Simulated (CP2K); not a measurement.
# NEXAFS of allyl alcohol from linear-response TDDFT, part 2 of 2

Aim: the absorption lines of gas-phase allyl alcohol (O K edge), atom by atom, and how they depend on functional, basis and the core-level correction.

CP2K 2026.2; core excitations of allyl alcohol by linear-response TDDFT with core-valence separation.

So far. Step 4 (GW2X correction, O K edge): Against PBEh(45%) in aug-cc-pVDZ, the leading line moves by +5.34 eV, to 535.43 eV. Step 5 (Another functional, O K edge): Against PBEh(45%) in aug-cc-pVDZ, the leading line moves by -8.72 eV, to 521.37 eV; the strength of O4's goes from 0.0139 to 0.0068. The next line of O4 over the strength cut lies 0.61 eV higher, against 0.79.

## Step 6: GW2X on another functional, O K edge

Level of this step: core excitations by linear-response TDDFT with core-valence separation, all-electron GAPW, PBE0, GW2X correction of the core level (CP2K).

Changed: functional from PBEh(45%) to PBE0 and GW2X switched on. The orbitals of the earlier run with this functional and basis are copied in, so most of the SCF is skipped.

Input file run.inp:

```
&GLOBAL
  PROJECT mol
  RUN_TYPE ENERGY
  PRINT_LEVEL LOW
  PREFERRED_DIAG_LIBRARY SCALAPACK
&END GLOBAL
&FORCE_EVAL
  &DFT
    BASIS_SET_FILE_NAME EMSL_BASIS_SETS
    POTENTIAL_FILE_NAME POTENTIAL
    AUTO_BASIS RI_XAS MEDIUM
    CHARGE 0
    &MGRID
      CUTOFF 300
      REL_CUTOFF 50
      NGRIDS 5
    &END MGRID
    &QS
      METHOD GAPW
    &END QS
    &POISSON
      PERIODIC NONE
      PSOLVER WAVELET
    &END POISSON
    &SCF
      SCF_GUESS RESTART
      EPS_SCF 1.0E-07
      MAX_SCF 60
    &END SCF
    &XC
      &XC_FUNCTIONAL
        &HYB_GGA_XC_PBEH
        &END HYB_GGA_XC_PBEH
      &END XC_FUNCTIONAL
      &HF
        FRACTION 0.25
        &MEMORY
          MAX_MEMORY 3600
        &END MEMORY
      &END HF
    &END XC
    &XAS_TDP
      &DONOR_STATES
        DEFINE_EXCITED BY_INDEX
        ATOM_LIST 4
        STATE_TYPES 1s
        N_SEARCH 4
        LOCALIZE
      &END DONOR_STATES
      TAMM_DANCOFF T
      N_EXCITED 30
      GRID O 150 200
      &KERNEL
        RI_REGION 3
        &XC_FUNCTIONAL
          &HYB_GGA_XC_PBEH
          &END HYB_GGA_XC_PBEH
        &END XC_FUNCTIONAL
        &EXACT_EXCHANGE
          FRACTION 0.25
        &END EXACT_EXCHANGE
      &END KERNEL
      &GW2X
      &END GW2X
    &END XAS_TDP
    &LOCALIZE
    &END LOCALIZE
  &END DFT
  &SUBSYS
    &CELL
      ABC 13 13 13
      PERIODIC NONE
    &END CELL
    &TOPOLOGY
      &CENTER_COORDINATES
      &END CENTER_COORDINATES
    &END TOPOLOGY
    &COORD
      C     1.543789   -0.082482    0.239265
      C     0.302740   -0.572552    0.141863
      C    -0.820619    0.125298   -0.562758
      O    -1.936528    0.378178    0.321466
      H     1.814635    0.870713   -0.220467
      H     2.332701   -0.617368    0.768285
      H     0.048254   -1.525811    0.614056
      H    -1.237042   -0.506482   -1.360943
      H    -0.462666    1.062099   -1.025605
      H    -1.585263    0.868407    1.084839
    &END COORD
    &KIND C
      BASIS_SET aug-cc-pVDZ
      POTENTIAL ALL
    &END KIND
    &KIND O
      BASIS_SET aug-cc-pVDZ
      POTENTIAL ALL
    &END KIND
    &KIND H
      BASIS_SET aug-cc-pVDZ
      POTENTIAL ALL
    &END KIND
  &END SUBSYS
&END FORCE_EVAL
```

Run with:

```console
> OMP_NUM_THREADS=2 cp2k.psmp -i run.inp -o run.out
```

Numbers of over 12 decimals in the logs are rounded to 6 here.

The log of the run:

```text
 [... SCF ...]
 Total energy:                                              -192.917490
 [...]
  # Start of calculations for donor state of type 1s for atom   4 of kind O
    The following localized MO(s) have been associated with the donor state(s)
    based on the overlap with the components of a minimal STO basis:
                                             Spin   MO index     overlap(sum)
                                                1          1          0.99696
[...]
4                        0.000044
      Final GW2X shift for this donor MO (eV):  15.116371
    Calculations done:
    First singlet XAS excitation energy (eV):                536.481005
    Ionization potentials for XPS (GW2X):                    538.391629
  !===========================================================================!
  !     End of TDDFPT driven X-rays absorption spectroscopy calculations      !
  !===========================================================================!
 ENERGY| Total FORCE_EVAL ( QS ) energy [hartree]           -191.933542
```

Wall time 15 s (2 threads of Arm Neoverse V2, shared host); peak memory 1.4 GiB.

The closing ENERGY line (-191.934 Ha) differs from the SCF total energy (-192.917 Ha); it is printed after the GW2X step and isn't used here.

Against PBEh(45%) in aug-cc-pVDZ, the leading line moves by +6.39 eV, to 536.48 eV. The next line of O4 over the strength cut lies 0.62 eV higher, against 0.79.

| atom | GW2X shift (eV) | core ionisation energy (eV) | leading line (eV) | term value (eV) |
| --- | --- | --- | --- | --- |
| O4 | 15.12 | 538.39 | 536.48 | 1.91 |

## Step 7: Another basis, O K edge

Changed: basis from aug-cc-pVDZ to pc-1.

Input file run.inp:

```
&GLOBAL
  PROJECT mol
  RUN_TYPE ENERGY
  PRINT_LEVEL LOW
  PREFERRED_DIAG_LIBRARY SCALAPACK
&END GLOBAL
&FORCE_EVAL
  &DFT
    BASIS_SET_FILE_NAME EMSL_BASIS_SETS
    POTENTIAL_FILE_NAME POTENTIAL
    AUTO_BASIS RI_XAS MEDIUM
    CHARGE 0
    &MGRID
      CUTOFF 300
      REL_CUTOFF 50
      NGRIDS 5
    &END MGRID
    &QS
      METHOD GAPW
    &END QS
    &POISSON
      PERIODIC NONE
      PSOLVER WAVELET
    &END POISSON
    &SCF
      SCF_GUESS ATOMIC
      EPS_SCF 1.0E-07
      MAX_SCF 60
    &END SCF
    &XC
      &XC_FUNCTIONAL
        &HYB_GGA_XC_PBEH
          _BETA 0.45
        &END HYB_GGA_XC_PBEH
      &END XC_FUNCTIONAL
      &HF
        FRACTION 0.45
        &MEMORY
          MAX_MEMORY 3600
        &END MEMORY
      &END HF
    &END XC
    &XAS_TDP
      &DONOR_STATES
        DEFINE_EXCITED BY_INDEX
        ATOM_LIST 4
        STATE_TYPES 1s
        N_SEARCH 4
        LOCALIZE
      &END DONOR_STATES
      TAMM_DANCOFF T
      N_EXCITED 30
      GRID O 150 200
      &KERNEL
        RI_REGION 3
        &XC_FUNCTIONAL
          &HYB_GGA_XC_PBEH
            _BETA 0.45
          &END HYB_GGA_XC_PBEH
        &END XC_FUNCTIONAL
        &EXACT_EXCHANGE
          FRACTION 0.45
        &END EXACT_EXCHANGE
      &END KERNEL
    &END XAS_TDP
    &LOCALIZE
    &END LOCALIZE
  &END DFT
  &SUBSYS
    &CELL
      ABC 13 13 13
      PERIODIC NONE
    &END CELL
    &TOPOLOGY
      &CENTER_COORDINATES
      &END CENTER_COORDINATES
    &END TOPOLOGY
    &COORD
      C     1.543789   -0.082482    0.239265
      C     0.302740   -0.572552    0.141863
      C    -0.820619    0.125298   -0.562758
      O    -1.936528    0.378178    0.321466
      H     1.814635    0.870713   -0.220467
      H     2.332701   -0.617368    0.768285
      H     0.048254   -1.525811    0.614056
      H    -1.237042   -0.506482   -1.360943
      H    -0.462666    1.062099   -1.025605
      H    -1.585263    0.868407    1.084839
    &END COORD
    &KIND C
      BASIS_SET pc-1
      POTENTIAL ALL
    &END KIND
    &KIND O
      BASIS_SET pc-1
      POTENTIAL ALL
    &END KIND
    &KIND H
      BASIS_SET pc-1
      POTENTIAL ALL
    &END KIND
  &END SUBSYS
&END FORCE_EVAL
```

The log of the run:

```text
 [... SCF ...]
 Total energy:                                              -192.864982
 [...]
  # Start of calculations for donor state of type 1s for atom   4 of kind O
    The following localized MO(s) have been associated with the donor state(s)
    based on the overlap with the components of a minimal STO basis:
                                             Spin   MO index     overlap(sum)
                                                1          1          0.99906
    The next best overlap for spin 1 is 0.00000 for MO with index    1
    Mulliken population analysis retricted to the associated MO(s) yields:
                                                  Spin  MO index     charge
                                                     1         1      1.000
    Calculations done:
    First singlet XAS excitation energy (eV):                529.442937
  !===========================================================================!
  !     End of TDDFPT driven X-rays absorption spectroscopy calculations      !
  !===========================================================================!
 ENERGY| Total FORCE_EVAL ( QS ) energy [hartree]           -192.864982
```

The job ended after 28 s (2 threads; peak memory 1.2 GiB).

Against PBEh(45%) in aug-cc-pVDZ, the leading line moves by -0.65 eV, to 529.44 eV; the strength of O4's goes from 0.0139 to 0.0164. The next line of O4 over the strength cut lies 0.96 eV higher, against 0.79.

| atom | energy (eV) | states | strength, one atom |
| --- | --- | --- | --- |
| O4 (bonded to C and H) | 529.44 | 1 | 0.0164 |
|  | 530.40 | 1 | 0.0344 |
|  | 532.38 | 1 | 0.0109 |
|  | 532.92 | 1 | 0.0066 |

## Step 8: Scalar relativity, O K edge

Changed: relativity from none to ZORA.

Input file run.inp:

```
&GLOBAL
  PROJECT mol
  RUN_TYPE ENERGY
  PRINT_LEVEL LOW
  PREFERRED_DIAG_LIBRARY SCALAPACK
&END GLOBAL
&FORCE_EVAL
  &DFT
    BASIS_SET_FILE_NAME EMSL_BASIS_SETS
    POTENTIAL_FILE_NAME POTENTIAL
    AUTO_BASIS RI_XAS MEDIUM
    CHARGE 0
    &MGRID
      CUTOFF 300
      REL_CUTOFF 50
      NGRIDS 5
    &END MGRID
    &QS
      METHOD GAPW
    &END QS
    &POISSON
      PERIODIC NONE
      PSOLVER WAVELET
    &END POISSON
    &SCF
      SCF_GUESS ATOMIC
      EPS_SCF 1.0E-07
      MAX_SCF 60
    &END SCF
    &RELATIVISTIC
      METHOD ZORA
      ZORA_TYPE MP
      TRANSFORMATION ATOM
    &END RELATIVISTIC
    &XC
      &XC_FUNCTIONAL
        &HYB_GGA_XC_PBEH
          _BETA 0.45
        &END HYB_GGA_XC_PBEH
      &END XC_FUNCTIONAL
      &HF
        FRACTION 0.45
        &MEMORY
          MAX_MEMORY 3600
        &END MEMORY
      &END HF
    &END XC
    &XAS_TDP
      &DONOR_STATES
        DEFINE_EXCITED BY_INDEX
        ATOM_LIST 4
        STATE_TYPES 1s
        N_SEARCH 4
        LOCALIZE
      &END DONOR_STATES
      TAMM_DANCOFF T
      N_EXCITED 30
      GRID O 150 200
      &KERNEL
        RI_REGION 3
        &XC_FUNCTIONAL
          &HYB_GGA_XC_PBEH
            _BETA 0.45
          &END HYB_GGA_XC_PBEH
        &END XC_FUNCTIONAL
        &EXACT_EXCHANGE
          FRACTION 0.45
        &END EXACT_EXCHANGE
      &END KERNEL
    &END XAS_TDP
    &LOCALIZE
    &END LOCALIZE
  &END DFT
  &SUBSYS
    &CELL
      ABC 13 13 13
      PERIODIC NONE
    &END CELL
    &TOPOLOGY
      &CENTER_COORDINATES
      &END CENTER_COORDINATES
    &END TOPOLOGY
    &COORD
      C     1.543789   -0.082482    0.239265
      C     0.302740   -0.572552    0.141863
      C    -0.820619    0.125298   -0.562758
      O    -1.936528    0.378178    0.321466
      H     1.814635    0.870713   -0.220467
      H     2.332701   -0.617368    0.768285
      H     0.048254   -1.525811    0.614056
      H    -1.237042   -0.506482   -1.360943
      H    -0.462666    1.062099   -1.025605
      H    -1.585263    0.868407    1.084839
    &END COORD
    &KIND C
      BASIS_SET aug-cc-pVDZ
      POTENTIAL ALL
    &END KIND
    &KIND O
      BASIS_SET aug-cc-pVDZ
      POTENTIAL ALL
    &END KIND
    &KIND H
      BASIS_SET aug-cc-pVDZ
      POTENTIAL ALL
    &END KIND
  &END SUBSYS
&END FORCE_EVAL
```

The log of the run:

```text
 [... SCF ...]
 Total energy:                                              -193.067890
 [...]
  # Start of calculations for donor state of type 1s for atom   4 of kind O
    The following localized MO(s) have been associated with the donor state(s)
    based on the overlap with the components of a minimal STO basis:
                                             Spin   MO index     overlap(sum)
                                                1          1          0.99598
    The next best overlap for spin 1 is 0.00000 for MO with index    1
    Mulliken population analysis retricted to the associated MO(s) yields:
                                                  Spin  MO index     charge
                                                     1         1      0.996
    Calculations done:
    First singlet XAS excitation energy (eV):                531.035625
  !===========================================================================!
  !     End of TDDFPT driven X-rays absorption spectroscopy calculations      !
  !===========================================================================!
 ENERGY| Total FORCE_EVAL ( QS ) energy [hartree]           -193.067890
```

Elapsed: 47 s, on 2 threads; peak memory 1.5 GiB; 78 s of CPU time.

Against PBEh(45%) in aug-cc-pVDZ, the leading line moves by +0.95 eV, to 531.04 eV.

## Step 9: The O K edge level by level

| level | exact exchange (%) | O4 (eV) |
| --- | --- | --- |
| PBE0 | 25 | 521.37 |
| PBEh(45%) | 45 | 530.09 |
| PBE0 + GW2X | 25 | 536.48 |
| PBEh(45%) + GW2X | 45 | 535.43 |

Leading lines.

## Step 10: Outcome

- O 1s ionisation energy, PBEh(45%) + GW2X: O4 538.47 eV
- O K edge, leading lines, PBEh(45%) + GW2X: O4 535.43 eV

ZORA raises the O K line by 0.95 eV in this basis. At the O K edge the leading line of O4 moves from 521.4 eV (PBE0) to 530.1 eV (PBEh(45%)); with GW2X it lies at 536.5 eV (PBE0) and 535.4 eV (PBEh(45%)). Lines are vertical, at one geometry, with no vibrational structure. GW2X ionisation energies and lines can be off by 1 to 2 eV either way, and a good line position may hide errors that cancel. These values hold no scalar relativity, about 0.4 eV for O 1s. Rydberg lines, and the discretised continuum above threshold, depend on the basis and the box.

[Banner, clock and machine lines of the logs are left out without a mark of their own.]

[Logs are printed without paths, hosts, clocks, repeated set-up lines and the standing remarks that a program may print on its own settings, such as how far it seeks lower states.]

[Hosts, paths, dates, database ids (printed as entryN), source tags and the programs' standing remarks are cut or masked in the printed files.]
